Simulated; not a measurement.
# Zn/BeO/Ru: conductance against the thickness of the layer

Wanted: T(E), the conductance and its decay constant for Zn/BeO/Ru. The lower electrode is Zn hcp(0001), the upper one Ru hcp(0001); the barrier is BeO wurtzite(0001) (whole bilayers). In the first transport cell, after relaxation, the nearest pair of electrode and barrier is Zn–O at 2.13 Å, along the normal, at the lower face and Ru–Be at 2.68 Å, along the normal, at the upper one. All share a net of side 2.685 Å, which strains the lower electrode by +0.9 %, the upper one by -1.3 % and the barrier by -0.9 %, against typed lattice constants near PBE's. The first steps treat the bulk electrodes alone.

Method: PBE DFT, plane waves, PAW files, in the first sound run; inputs show where later runs differ.

Report form: the programs' logs are mostly left out.

**1. The structure**

It takes space group P6_3/mmc (No. 194, hexagonal). Conventional cell: a = 2.685 Å, b = 2.685 Å, c = 4.917 Å, α = 90.00°, β = 90.00°, γ = 120.00°. Nearest to Zn lie 12 Zn at 2.69 to 2.91 Å.

**2. Layer spacing of the electrode, electrode Zn hcp(0001), k-mesh 18×18×6**

The electrode is held to the junction's net and relaxed along the normal; its spacing is used for the ideal lead layers.

input.yaml reads:

```yaml
crystal:
  lattice:
    - [2.685, 0.0, 0.0]
    - [-1.3425, 2.3252782092, 0.0]
    - [0.0, 0.0, 4.9174342105]
  atoms:
    - { symbol: Zn, position: [0.0, 0.0, 0.0] }
    - { symbol: Zn, position: [0.3333333333, 0.6666666667, 0.5] }
kpoints:
  mp_grid: { grid: [18, 18, 6] }
scf:
  occupations: { method: fermi_dirac, width: 0.1 }
  max_iter: 150
hamiltonian:
  xc: pbe
relax:
  f_tol: 0.01
  max_steps: 40
  cell: { fix: [a, b, angles] }
```

Command:

```
dft run input.yaml --threads 4 --pin off --max-ram 10240MiB --backend cpu --events-out ev --progress --plain --runs-dir out
```

Wall time 3.5 s (4 threads of Arm Neoverse V2, shared host); peak memory 0.51 GiB.

Step by step:

| step | energy less that of the first step (eV) | largest force component (eV/Å) | pressure (GPa) | volume (Å³) |
| --- | --- | --- | --- | --- |
| 1 | 0.0000 | 0.0000 | -1.13 | 30.70 |
| 2 | -0.0006 | 0.0000 | -1.43 | 30.87 |
| 3 | -0.0009 | 0.0000 | -1.94 | 31.17 |
| 4* | -0.0012 | 0.0000 | -1.94 | 31.17 |

Relaxation steps marked * repeat the geometry before them on a plane-wave basis chosen anew for their cell, so energy and pressure can jump there.

The run keeps the 24 symmetry operations that it works with, so distortions that break them were not tested.

| conventional cell, symmetrised | before | after | change |
| --- | --- | --- | --- |
| a (Å) | 2.685 | 2.685 | +0.0 % |
| b (Å) | 2.685 | 2.685 | +0.0 % |
| c (Å) | 4.917 | 4.993 | +1.5 % |
| volume (Å³/atom) | 15.35 | 15.59 | +1.5 % |

Final coordinates:

```cif
data_structure
_symmetry_space_group_name_H-M 'P 1'
_symmetry_Int_Tables_number 1
_cell_length_a 2.6850
_cell_length_b 2.6850
_cell_length_c 4.9932
_cell_angle_alpha 90.000
_cell_angle_beta 90.000
_cell_angle_gamma 120.000
_cell_volume 31.17
loop_
_atom_site_label
_atom_site_type_symbol
_atom_site_fract_x
_atom_site_fract_y
_atom_site_fract_z
_atom_site_occupancy
Zn1 Zn 0.00000 0.00000 0.00000 1
Zn2 Zn 0.33333 0.66667 0.50000 1
```

Numbers from this step:

```
free energy  : -6638.0577 eV
Fermi energy : 10.71 eV
pressure     : -1.941 GPa
```

The cell grew by 1.5 % in volume.

**3. The strained electrode, electrode Ru hcp(0001), k-mesh 18×18×7**

System of this step: Ru. It takes space group P6_3/mmc (No. 194, hexagonal). Conventional cell: a = 2.685 Å, b = 2.685 Å, c = 4.329 Å, α = 90.00°, β = 90.00°, γ = 120.00°. Nearest to Ru lie 12 Ru at 2.66 to 2.69 Å.

input.yaml, the sections that differ from step 2:

```yaml
crystal:
  lattice:
    - [2.685, 0.0, 0.0]
    - [-1.3425, 2.3252782092, 0.0]
    - [0.0, 0.0, 4.3286415441]
  atoms:
    - { symbol: Ru, position: [0.0, 0.0, 0.0] }
    - { symbol: Ru, position: [0.3333333333, 0.6666666667, 0.5] }
kpoints:
  mp_grid: { grid: [18, 18, 7] }
# scf, hamiltonian, relax: as in step 2
```

Run time: 3.1 s. Hardware: 4 threads; peak memory 0.51 GiB; 11 s of CPU time.

Little changed from the start: no atom moved by 0.005 Å and no cell edge by 0.1 %.

This step gave:

```yaml
free_energy: -11757.3830 eV
fermi_energy: 23.67 eV
pressure: 6.177 GPa
```

**4. Relaxing the interfaces**

System of this step: Zn/BeO/Ru. The cell holds 16 atoms: 4 Zn, 4 O, 4 Be and 4 Ru. Cell: a = 2.685 Å, b = 2.685 Å, c = 41.456 Å, α = 90.0°, β = 90.0°, γ = 120.0°. Vacuum lies along c.

Tunnelling depends exponentially on distance, so the interfaces are relaxed first. A short slab in vacuum serves: only the barrier and the layers next to it are taken over, and later cells can add or drop layers in the barrier's middle. The dipole correction removes the field that unlike faces would set up across the vacuum.

input.yaml reads:

```yaml
crystal:
  lattice:
    - [2.685, 0.0, 0.0]
    - [-1.3425, 2.3252782092, 0.0]
    - [0.0, 0.0, 41.4564283921]
  atoms:
    - { symbol: Zn, position: [0.0, 0.0, 0.1929736909] }
    - { symbol: Zn, position: [0.33333333, 0.66666667, 0.2522821553] }
    - { symbol: Zn, position: [0.0, 0.0, 0.3115906196] }
    - { symbol: Zn, position: [0.33333333, 0.66666667, 0.370899084] }
    - { symbol: O, position: [0.33333333, 0.66666667, 0.4174539869] }
    - { symbol: Be, position: [0.66666667, 0.33333333, 0.4305929585] }
    - { symbol: O, position: [0.66666667, 0.33333333, 0.4708644404] }
    - { symbol: Be, position: [0.33333333, 0.66666667, 0.484003412] }
    - { symbol: O, position: [0.33333333, 0.66666667, 0.524274894] }
    - { symbol: Be, position: [0.66666667, 0.33333333, 0.5374138655] }
    - { symbol: O, position: [0.66666667, 0.33333333, 0.5776853475] }
    - { symbol: Be, position: [0.33333333, 0.66666667, 0.5908243191] }
    - { symbol: Ru, position: [0.33333333, 0.66666667, 0.6504049461] }
    - { symbol: Ru, position: [0.0, 0.0, 0.7026120671] }
    - { symbol: Ru, position: [0.33333333, 0.66666667, 0.7548191881] }
    - { symbol: Ru, position: [0.0, 0.0, 0.8070263091] }
kpoints:
  mp_grid: { grid: [12, 12, 1] }
scf:
  occupations: { method: fermi_dirac, width: 0.1 }
  max_iter: 150
hamiltonian:
  xc: pbe
efield:
  axis: 3
  dipole_correction: true
relax:
  f_tol: 0.04
  max_steps: 60
output:
  forces: true
```

The job ended after 70 s (4 threads; peak memory 1.1 GiB; 4.6 min of CPU time).

This run has no spin polarisation, although Ru can carry a moment.

Step by step:

| step | energy less that of the first step (eV) | largest force component (eV/Å) |
| --- | --- | --- |
| 1 | 0.0000 | 1.5923 |
| 2 | -0.1016 | 1.0420 |
| 3 | -0.1657 | 0.4309 |
| 4 | -0.1293 | 0.8730 |
| 5 | -0.1969 | 0.1124 |
| 6 | -0.1978 | 0.0941 |
| 7 | -0.1989 | 0.0517 |
| 8 | -0.1992 | 0.0168 |

Relaxation step 4 was tried and not accepted.

The run keeps the 6 symmetry operations that it works with, so distortions that break them were not tested.

The atoms that moved most (Å):

| atom | dx | dy | dz | length |
| --- | --- | --- | --- | --- |
| Zn1 | 0.000 | 0.000 | -0.300 | 0.300 |
| Zn2 | 0.000 | 0.000 | -0.260 | 0.260 |
| Ru13 | 0.000 | 0.000 | 0.214 | 0.214 |
| Ru14 | 0.000 | 0.000 | 0.173 | 0.173 |
| Zn3 | 0.000 | 0.000 | -0.165 | 0.165 |
| Ru15 | 0.000 | 0.000 | 0.163 | 0.163 |
| Zn4 | 0.000 | 0.000 | -0.140 | 0.140 |
| Ru16 | 0.000 | 0.000 | 0.103 | 0.103 |

This step gave:

```yaml
free_energy: -39440.6199 eV
fermi_energy: 7.827 eV
```

The largest force component on a free atom ends at 0.017 eV/Å. At one or more of this run's solves the program warned of density in the dipole ramp over its bound, where dipole, forces and levels can be off.

**5. The open system: T(E)**

This step: PBE DFT, plane waves, PAW files; ballistic transmission by layer matching between semi-infinite leads.

System of this step: Zn/BeO/Ru. The cell holds 30 atoms: 11 Zn, 4 O, 4 Be and 11 Ru. Its edges and angles: a = 2.685 Å, b = 2.685 Å, c = 72.495 Å, α = 90.0°, β = 90.0°, γ = 120.0°. Regions: left electrode, 11 atoms (11 Zn); barrier, 8 atoms (4 O and 4 Be); right electrode, 11 atoms (11 Ru). Vacuum lies along c.

The relaxed core is set between ideal electrode layers (this cell holds 8 atomic planes between the electrodes; where that differs from the relaxed slab, whole periods were copied in or cut out without a new relaxation), which the solver continues as semi-infinite leads. A wide energy window on a coarse mesh (18×18) shows where the Fermi level lies against the barrier's bands; the projected density of states shows how far the metals' states reach in.

input.yaml reads:

```yaml
crystal:
  lattice:
    - [2.685, 0.0, 0.0]
    - [-1.3425, 2.3252782092, 0.0]
    - [0.0, 0.0, 72.4947294225]
  atoms:
    - { symbol: Zn, position: [0.33333333, 0.66666667, 0.0965587437] }
    - { symbol: Zn, position: [0.0, 0.0, 0.1309971596] }
    - { symbol: Zn, position: [0.33333333, 0.66666667, 0.1654355754] }
    - { symbol: Zn, position: [0.0, 0.0, 0.1998739912] }
    - { symbol: Zn, position: [0.33333333, 0.66666667, 0.234312407] }
    - { symbol: Zn, position: [0.0, 0.0, 0.2687508229] }
    - { symbol: Zn, position: [0.33333333, 0.66666667, 0.3031892387] }
    - { symbol: Zn, position: [0.0, 0.0, 0.3376276545] }
[... 18 atom lines left out ...]
    - { symbol: Ru, position: [0.0, 0.0, 0.8138866672] }
    - { symbol: Ru, position: [0.33333333, 0.66666667, 0.8437381969] }
    - { symbol: Ru, position: [0.0, 0.0, 0.8735897266] }
    - { symbol: Ru, position: [0.33333333, 0.66666667, 0.9034412563] }
kpoints:
  mp_grid: { grid: [12, 12, 1] }
scf:
  occupations: { method: fermi_dirac, width: 0.1 }
  max_iter: 150
hamiltonian:
  xc: pbe
output:
  transmission:
    kmesh: [18, 18]
    e_range: [-3, 3]
    de: 0.1
    leads: [[4, 6], [24, 26]]
  dos: { projected: true, e_range: [-6, 5], de: 0.05 }
  write_potential: true
  write_density: true
  volumetric_format: npy
  elf: true
```

It took 2.8 min on 4 threads; peak memory 3.4 GiB.

This step gave:

```yaml
free_energy: -103824.6520 eV
fermi_energy: 12.14 eV
level_to_which_the_leads_are_filled: 0 eV from the Fermi level
transmission_at_the_fermi_level_a_spin_zone_mean: 2.42e-4
channels_of_the_lower_lead: 0.7006
channels_of_the_upper_lead: 1.377
potential_step_in_the_lower_lead: 31.1 meV
potential_step_in_the_upper_lead: 5.2 meV
```

One spin. Table of transmission, zone mean by energy, zero at the Fermi level:

| energy (eV) | transmission, zone mean |
| --- | --- |
| -3.00 | 0.0335 |
| -2.80 | 0.0145 |
| -2.70 | 0.0114 |
| -2.60 | 0.0130 |
| -2.50 | 0.00843 |
| -2.40 | 0.00824 |
| -2.20 | 0.00594 |
| -2.00 | 0.00294 |
| -1.90 | 0.00324 |
| -1.70 | 0.00263 |
| -1.50 | 0.00188 |
| -1.40 | 0.00150 |
| -1.30 | 0.00280 |
| -1.20 | 7.8e-4 |
| -1.10 | 8.9e-4 |
| -0.90 | 5.4e-4 |
| -0.70 | 6.2e-4 |
| -0.60 | 7.5e-4 |
| -0.40 | 4.8e-4 |
| -0.20 | 4.1e-4 |
| -0.10 | 4.0e-4 |
| 0.00 | 2.4e-4 |
| 0.10 | 1.1e-4 |
| 0.20 | 8.9e-5 |
| 0.40 | 6.8e-5 |
| 0.60 | 4.9e-5 |
| 0.70 | 5.9e-5 |
| 0.90 | 5.4e-5 |
| 1.10 | 6.3e-5 |
| 1.20 | 5.1e-5 |
| 1.40 | 6.9e-5 |
| 1.50 | 7.9e-5 |
| 1.70 | 8.2e-5 |
| 1.90 | 7.9e-5 |
| 2.00 | 8.1e-5 |
| 2.20 | 9.3e-5 |
| 2.40 | 6.0e-5 |
| 2.50 | 5.8e-5 |
| 2.70 | 5.9e-5 |
| 2.80 | 6.1e-5 |
| 3.00 | 8.5e-5 |

One spin. The open channels, zone mean by energy, zero at the Fermi level:

| energy (eV) | lower lead | upper lead |
| --- | --- | --- |
| -3.00 | 0.818 | 1.79 |
| -2.80 | 0.846 | 1.70 |
| -2.60 | 0.901 | 1.73 |
| -2.40 | 0.883 | 1.49 |
| -2.20 | 0.873 | 1.43 |
| -2.00 | 0.910 | 1.61 |
| -1.80 | 0.855 | 1.77 |
| -1.60 | 0.892 | 1.81 |
| -1.30 | 0.799 | 1.69 |
| -1.10 | 0.836 | 1.52 |
| -0.90 | 0.836 | 1.43 |
| -0.70 | 0.744 | 1.58 |
| -0.50 | 0.688 | 1.62 |
| -0.30 | 0.651 | 1.38 |
| -0.10 | 0.645 | 1.38 |
| 0.00 | 0.701 | 1.38 |
| 0.10 | 0.762 | 1.36 |
| 0.30 | 0.744 | 1.41 |
| 0.50 | 0.818 | 1.36 |
| 0.70 | 0.873 | 1.58 |
| 0.90 | 0.991 | 1.80 |
| 1.10 | 1.03 | 1.83 |
| 1.30 | 1.14 | 1.94 |
| 1.60 | 1.31 | 1.56 |
| 1.80 | 1.16 | 1.22 |
| 2.00 | 1.19 | 0.556 |
| 2.20 | 1.30 | 0.574 |
| 2.40 | 1.29 | 0.630 |
| 2.60 | 1.27 | 0.630 |
| 2.80 | 1.38 | 0.741 |
| 3.00 | 1.42 | 0.759 |

Transmission over k1 and k2. At 0.0000 eV from the Fermi level; zeros and values more than six decades under the largest are shown at that floor.

log10 of the mean of each cell; the least values stand at a floor. Values, 12 rows by 16 columns:
```
-8.0 -8.0 -4.8 -4.6 -8.0 -8.0 -4.4 -5.3 -8.0 -8.0 -8.0 -5.1 -3.5 -3.7 -5.4 -8.0
-4.3 -4.4 -8.0 -8.0 -6.2 -6.4 -6.1 -6.9 -8.0 -5.0 -4.3 -4.5 -5.0 -5.5 -5.5 -4.8
-5.5 -8.0 -6.7 -4.9 -4.8 -4.8 -4.6 -4.6 -4.7 -5.5 -6.4 -5.9 -3.5 -3.7 -5.2 -3.3
-4.4 -8.0 -6.7 -5.5 -4.7 -3.9 -3.6 -3.5 -3.8 -4.6 -5.8 -7.3 -6.1 -4.4 -4.9 -5.1
-5.3 -4.4 -6.4 -5.5 -4.4 -3.5 -3.2 -2.6 -2.6 -3.3 -3.9 -4.9 -5.6 -4.5 -5.0 -8.0
-5.0 -8.0 -8.0 -4.9 -4.7 -3.7 -3.2 -2.2 -2.0 -2.4 -3.3 -4.0 -4.8 -5.1 -8.0 -8.0
-8.0 -8.0 -5.1 -4.9 -5.3 -4.6 -3.6 -3.2 -2.3 -2.4 -3.2 -3.6 -4.5 -5.4 -6.9 -4.7
-4.4 -8.0 -4.6 -4.4 -6.5 -6.1 -4.7 -3.8 -3.4 -3.3 -3.4 -3.7 -4.6 -5.9 -6.9 -4.7
-4.4 -3.6 -5.1 -3.8 -3.9 -6.4 -6.1 -5.1 -4.8 -4.4 -4.4 -4.7 -4.9 -5.1 -6.6 -8.0
-4.1 -3.6 -5.4 -3.9 -3.8 -4.4 -4.3 -5.3 -5.0 -5.4 -5.8 -5.5 -5.1 -5.4 -8.0 -4.4
-8.0 -8.0 -5.4 -3.9 -3.9 -5.5 -8.0 -8.0 -8.0 -5.3 -4.8 -8.0 -8.0 -4.8 -5.3 -8.0
-5.0 -8.0 -4.7 -3.8 -3.9 -4.5 -5.0 -8.0 -5.0 -5.3 -4.5 -4.6 -5.6 -4.3 -4.8 -8.0
```
Columns: k1 (b1) from -0.5 to 0.444; rows upwards: k2 (b2) from -0.5 to 0.444.

Open channels of the lower lead over k1 and k2. At 0.0000 eV from the Fermi level.

Ten even steps from '0' (0.00) to '9' (2.00):
```
000555550000055500
000000000000009900
550055555005559995
550555555550555995
550555555555055505
550555555555505500
050555555555550500
000555555555555000
900055555555555000
000055555555555500
000505555555555505
500550555555555505
550555055555555505
559955505555555505
559995550055555005
000990000000000000
000555000005555500
900555500900555500
```
Columns: k1 (b1) from -0.5 to 0.444; rows upwards: k2 (b2) from -0.5 to 0.444.

Open channels of the upper lead over k1 and k2. At 0.0000 eV from the Fermi level.

Values, 12 rows by 16 columns, each cell a mean:
```
2.41 3.00 2.33 0.56 0.00 0.00 0.52 2.15 3.00 2.56 1.00 1.00 1.00 1.00 1.00 1.00
1.07 1.67 1.44 0.56 0.37 0.67 0.67 0.37 1.67 1.52 1.00 1.00 1.00 1.00 1.00 1.00
0.89 0.00 0.11 1.07 2.00 2.00 2.00 2.00 1.85 0.59 0.22 0.30 0.85 1.00 1.00 1.00
0.89 0.00 0.33 1.44 2.00 2.00 2.00 2.00 2.00 1.93 1.33 0.37 0.19 0.78 1.00 1.00
1.67 1.37 0.44 1.26 2.00 2.00 2.00 2.30 2.30 2.00 2.00 1.70 0.59 0.67 1.52 1.67
3.00 2.85 1.78 1.26 2.00 2.00 2.00 2.89 2.96 2.52 2.00 2.00 1.63 1.11 2.56 3.00
2.33 2.33 1.89 0.56 0.93 1.89 2.00 2.00 2.67 2.52 2.00 2.00 2.00 0.89 0.59 2.15
1.00 1.00 1.00 0.56 0.19 1.00 1.85 2.00 2.00 2.00 2.00 2.00 2.00 1.33 0.22 0.30
1.00 1.00 1.00 1.00 0.63 0.11 0.52 1.26 2.00 2.00 2.00 2.00 2.00 1.11 0.15 0.00
1.00 1.00 1.00 1.00 1.00 0.78 0.67 0.67 1.26 0.81 1.33 1.33 0.96 0.67 0.67 0.67
1.59 1.00 1.00 1.00 1.00 1.00 1.00 2.78 2.85 1.37 0.22 0.00 0.00 0.67 2.56 3.00
2.93 2.04 1.00 1.00 1.00 1.00 1.00 2.78 3.00 2.56 0.89 0.67 0.67 0.89 1.52 2.85
```
Columns: k1 (b1) from -0.5 to 0.444; rows upwards: k2 (b2) from -0.5 to 0.444.

Projected DOS an atom over height of the atomic layer and energy from the Fermi level. Layers: Zn Zn Zn Zn Zn Zn Zn Zn Zn Zn Zn O Be O Be O Be O Be Ru Ru Ru Ru Ru Ru Ru Ru Ru Ru Ru; projections on atoms miss part of the total, and the computed bands can run out at the top of the range; a column is the mean of 2 neighbouring layers, the last of those left over.

Ten even steps from '0' (0.00 states/eV) to '9' (1.85 states/eV), each cell a mean:
```
000000000000000
000000000011111
000000000011111
000000000010001
000000000011111
000000000111212
000000000266664
000000000388898
000000000365566
000000000344447
000000000344446
000000000354546
000000000466666
000000000588889
011101000588889
100002000378887
111115300255555
111114320376777
111103542267766
100013243366667
111112233287776
111112224177774
```
Columns: height of the atomic layer (Å) from 8.25 to 64.4 (not evenly spaced); rows upwards: energy from the Fermi level (eV) from -6 to 5.

ELF in the ca plane at fractional y = 0.667, with atoms of Zn and O and Be and Ru within 0.2 Å of it. It is the smooth field of the valence electrons, not physical close to the nuclei.

Ten even steps from '0' (0.00) to '9' (0.83), each cell a mean:
```
22233333222222223333320123211478851023311478
22233333222222223333320123211478851013211478
22222222222222222222211478741367731368841257
33221012223333322210112799971134313799972124
43220001224454322200013985882000005985883000
43220001224444322200013985882000005985883000
33221001223333322210112799971123203899982023
22222222222222222222211479841257731478851257
```
Columns run along c (16.0 Å, from fractional 0.35 to 0.57 of the cell), rows up along a (2.7 Å). Atoms in or near the plane, at fractional coordinates: Zn at (0.37, 0.33), Zn at (0.44, 0.33), O at (0.47, 0.33), Be at (0.51, 0.33), O at (0.53, 0.33).

Valence density in the ca plane at fractional y = 0.667, with atoms of Zn and O and Be and Ru within 0.2 Å of it. It is the smooth field of the valence electrons, not physical close to the nuclei.

Values in e/Å³, 5 rows by 16 columns, each cell a mean:
```
 0  0  0  1  0  0  0  0  0  0  1  0  0  0  1  0
 0  0  0  0  0  0  0  0  1  0  0  0  1  0  0  0
 6  3  0  0  0  6  3  2  2  0  0  1  4  0  0  0
10  5  0  0  0 10  5  3  3  0  0  1  5  0  0  0
 1  1  0  0  0  1  1  1  1  0  0  0  1  0  0  0
```
Columns run along c (16.0 Å, from fractional 0.36 to 0.58 of the cell), rows up along a (2.7 Å). Atoms in or near the plane, at fractional coordinates: Zn at (0.37, 0.33), Zn at (0.44, 0.33), O at (0.47, 0.33), Be at (0.51, 0.33), O at (0.53, 0.33), Be at (0.57, 0.33).

Electrostatic potential energy in the ca plane at fractional y = 0.667, with atoms of Zn and O and Be and Ru within 0.2 Å of it. With pseudopotentials it is smooth inside the atoms' cores, unlike the true potential.

Ten even steps from '0' (-34 eV) to '9' (14 eV), each cell a mean:
```
99999998656999999999998889999999998889998999
99999998656999999999998889998999998889998999
87678999778999866799998899998889998899998889
63236999999999532489844799986468843699986458
41014899999998300269500499972027600389983016
41014899999998300269500499972027600389983016
63236999999998522479843799985358843699986347
86568999878999865799998999998889998899998889
```
Columns run along c (16.0 Å, from fractional 0.36 to 0.58 of the cell; values clipped at the 3rd and 97th percentile), rows up along a (2.7 Å). Atoms in or near the plane, at fractional coordinates: Zn at (0.37, 0.33), Zn at (0.44, 0.33), O at (0.47, 0.33), Be at (0.51, 0.33), O at (0.53, 0.33), Be at (0.57, 0.33).

At the Fermi level the transmission is 2.4e-4, as a zone mean for one spin on this coarse mesh. At the Fermi level the layers of this cell's barrier hold from 1.9e-4 to 0.065 states an eV and atom. In the worse lead the potential repeats within 31 meV, which the program flags as too much for a lead, so G carries that doubt.

(Part 1 of 3 ends here.)

[Logs are printed without paths, hosts, clocks, repeated set-up lines and the standing remarks that a program may print on its own settings, such as how far it seeks lower states.]

[Hosts, paths, dates, database ids (printed as entryN), source tags and the programs' standing remarks are cut or masked in the printed files.]
